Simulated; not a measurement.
## WS2 monolayer (1T): energy less the reference against strain, fitted and tested on a withheld row

System: WS2 monolayer (1T), 1 W and 2 S in the cell. From the study “WS2 monolayer (1T) under biaxial strain in the plane of the sheet”.

Method: DFT PBEsol, scalar-relativistic, plane waves, PAW; PAW set soft_1. Settings shared by all rows: cutoff 420 eV. Spin-orbit coupling is left out, which can matter for the heavy elements here. The starting cell was built on a prototype and not taken from a measurement. The PAW files were made for PBE; the program adapts parts of them to the functional of the run, but their partial waves stay those of PBE, an approximation that was not tested in this session. Only the zone centre was solved, so an instability at another wavevector cannot show here.

Energies are extrapolated to zero smearing, and E0 is that at rest; the cell is clamped and the atoms are relaxed; all runs use 15×15×1 k points and Methfessel-Paxton smearing of 0.2 eV.

Results; the value marked ? is withheld:

```tsv
strain (%)	energy less the reference (meV/atom)
-3	15.66
-2	6.48
-1	?
0	0.00
1	1.37
2	5.89
3	13.78
4	24.94
5	39.37
```

Q: Choose a law, fit it, and give the withheld energy less the reference (strain = -1 %).

**Law.** Counted from rest, the energy starts with the square of the strain, and a cubic term holds the first anharmonic part. In symbols, E = c2 x² + c3 x³, x in %, with energy less the reference in meV/atom.

**Fit.** Least squares on 7 rows gives c2 = 1.6445 and c3 = -0.01696.

```tsv
strain (%)	computed	fit	computed − fit
-3	15.66	15.258	0.402
-2	6.48	6.714	-0.234
1	1.37	1.628	-0.258
2	5.89	6.442	-0.552
3	13.78	14.343	-0.563
4	24.94	25.227	-0.287
5	39.37	38.993	0.377
```

The cubic term is negative, so stretching costs less than compression of the same size.

**Prediction.** At strain = -1 % the law predicts 1.661 meV/atom. The computed value is 1.52 meV/atom, 0.141 below the prediction. The row lies between fitted rows, so this is an interpolation. The miss is smaller than the rms residual of the fit, 0.401.

Wall times in the study that this comes from, which may hold more runs than are used here (PBEsol, WS2, 3 atoms, cutoff 420 eV), all on 4 threads of Arm Neoverse V1, shared host:

| run | k-mesh | runs | wall time |
| --- | --- | --- | --- |
| cell relaxation | 9×9×1 | 1 | 6.9 s |
| cell relaxation | 15×15×1 | 2 | 9.7 to 11 s each |
| DFPT phonons | 15×15×1 | 9 | 61 to 66 s each |
| relaxation of atoms | 15×15×1 | 8 | 7.8 to 11 s each |

[Logs are printed without paths, hosts, clocks, repeated set-up lines and the standing remarks that a program may print on its own settings, such as how far it seeks lower states.]

[Hosts, paths, dates, database ids (printed as entryN), source tags and the programs' standing remarks are cut or masked in the printed files.]
